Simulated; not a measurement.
# Rock-salt LiH, size series (216 atoms) under strain: runs compared

Aim: relax rock-salt LiH, size series (216 atoms), then change its volume and shape to read moduli from the stress.

Computed with an electronic-structure code: Kohn-Sham DFT, PBE, PAW (set soft_2), plane waves.

### 1. The cell as built

The cell holds 216 atoms: 108 Li and 108 H. Its edges and angles: a = 12.249 Å, b = 12.249 Å, c = 12.249 Å, α = 90.0°, β = 90.0°, γ = 90.0°. It derives from LiH (rock-salt), repeated 3×3×3. Rock-salt LiH (a = 4.083 Å), 3 x 3 x 3 conventional cells; ideal positions.

What the set-up can't give: Only the Γ point is sampled.

### 2. The reference run

The reference is a single point at the end of the relaxation.

Every strained cell starts from the geometry of this run, and its atoms are relaxed with the cell held.

Its input, with most atom lines left out:

```yaml
crystal:
  lattice:
    - [12.08089, 0.0, 0.0]
    - [0.0, 12.08089, 0.0]
    - [0.0, 0.0, 12.08089]
  atoms:
    - { symbol: Li, position: [0.0, 1.0, 0.0] }
    - { symbol: H, position: [0.16667, 1.0, 0.0] }
    - { symbol: Li, position: [0.0, 0.16667, 0.16667] }
    - { symbol: H, position: [0.16667, 0.16667, 0.16667] }
    - { symbol: Li, position: [0.16667, 1.0, 0.16667] }
    - { symbol: H, position: [1.0, 1.0, 0.16667] }
    - { symbol: Li, position: [0.16667, 0.16667, 0.0] }
    [... atom lines 8 to 216 left out ...]
kpoints:
  mp_grid: { grid: [1, 1, 1] }
hamiltonian:
  xc: pbe
scf:
  occupations: { method: fixed }
output:
  forces: true
  stress: true
  populations: intrinsic
  dos:
    method: { smearing: { sigma: 0.1 } }
    de: 0.1
    projected: { site_lists: { H: [H], Li: [Li] } }
  eigenvalues: true
  write_density: true
  write_potential: true
  volumetric_format: npy
  elf: true
```

```
free energy per atom   : -110.6848 eV/atom
r.m.s. force component : 0 eV/Å
pressure               : -0.03342 GPa
```

Filled and empty levels are parted by 2.98 eV at Γ alone; the mesh holds the band edges only if they fold onto it, so the gap at this level can be narrower or closed, while semilocal functionals tend to narrow gaps against experiment.

### 3. The runs

Each row is one run, on 4 threads of Arm Neoverse N1, shared host. The free energy is the program's total, comparable only between runs with the same functional, potentials and atoms.

| run | atoms | outcome | ionic steps, all passes | free energy (eV) | time | host memory (GiB) |
| --- | --- | --- | --- | --- | --- | --- |
| Single point at the start | 216 | converged | - | -23907.562 | 21 s | 1.9 |
| Cell and atoms relaxed | 216 | converged | 4 | -23907.918 | 73 s | 1.9 |
| Single point at the relaxed geometry | 216 | converged | - | -23907.918 | 51 s | 2.1 |
| Volume -3 % | 216 | converged | 1 | -23907.739 | 42 s | 2.0 |
| Volume +3 % | 216 | converged | 1 | -23907.734 | 46 s | 2.2 |
| Volume -6 % | 216 | converged | 1 | -23907.156 | 40 s | 2.0 |
| Volume +6 % | 216 | converged | 1 | -23907.234 | 46 s | 2.2 |
| Volume -10 % | 216 | converged | 1 | -23905.649 | 39 s | 1.9 |
| Stretched by 1 % along x | 216 | converged | 1 | -23907.870 | 45 s | 2.1 |
| Compressed by 1 % along x | 216 | converged | 1 | -23907.875 | 42 s | 2.0 |
| Sheared by 2 % in xy | 216 | converged | 1 | -23907.813 | 44 s | 2.1 |

In some runs the program notes that positions were snapped to a detected symmetry and the SCF threshold is loose for the stress.

### 4. Pressure against volume

Atoms are relaxed at each volume, in the scaled cell.

| volume change (%) | volume (Å³/atom) | energy change (meV/atom) | pressure (GPa) | largest move on relaxing (Å) | bonds | gap (eV) |
| --- | --- | --- | --- | --- | --- | --- |
| -10 | 7.347 | 10.50 | 4.49 | 0.00 | 648 | 2.89 |
| -6 | 7.673 | 3.53 | 2.44 | 0.00 | 648 | 2.93 |
| -3 | 7.918 | 0.83 | 1.12 | 0.00 | 648 | 2.95 |
| +0 | 8.163 | 0.00 | -0.03 | - | 648 | 2.98 |
| +3 | 8.408 | 0.85 | -1.05 | 0.00 | 648 | 3.00 |
| +6 | 8.653 | 3.17 | -1.94 | 0.00 | 648 | 3.02 |

### 5. Uniaxial strain and shear

Stress (GPa, compression positive) less that of the relaxed cell, atoms relaxed:

| strain | xx | yy | zz | xy | energy change (meV/atom) |
| --- | --- | --- | --- | --- | --- |
| stretched by 1 % along x | -0.756 | -0.143 | -0.143 | 0.000 | 0.22 |
| compressed by 1 % along x | 0.825 | 0.149 | 0.149 | 0.000 | 0.20 |
| sheared by 2 % in xy | 0.013 | 0.013 | -0.017 | -0.928 | 0.49 |

### 6. Outcome

The bulk modulus, from the slope of pressure against ln V over the three points nearest the relaxed volume, is 36.2 GPa; a quadratic over all points gives a pressure derivative of about 3.5. The gap goes from 2.89 eV at the smallest volume to 3.02 eV at the largest, +0.8 eV per unit of ln V by a straight line, on the run's k-points. In the Cartesian axes of the cell, finite differences give C11 = 79.0, C12 = 14.6, C13 = 14.6 and C66 = 46.4 GPa (the shear of 2 % is the engineering strain, εxy = 0.01). The mean of C11, C12 and C13, which equals the bulk modulus in a cubic or isotropic solid, is 36.1 GPa: it agrees with the bulk modulus within 10 %.

Caveats: Strains are finite and relaxations stop at the force tolerance of the input, which can leave moduli too stiff; they are those of a static cell at zero temperature. Volumes are changed with the cell's shape held, so in an anisotropic solid the modulus lies over the one under free hydrostatic load. The program notes that the SCF threshold of the relaxations is loose for the stress.

The DFT runs together took 8.2 min of wall time.

[Logs are printed without paths, hosts, clocks, repeated set-up lines and the standing remarks that a program may print on its own settings, such as how far it seeks lower states.]

[Hosts, paths, dates, database ids (printed as entryN), source tags and the programs' standing remarks are cut or masked in the printed files.]
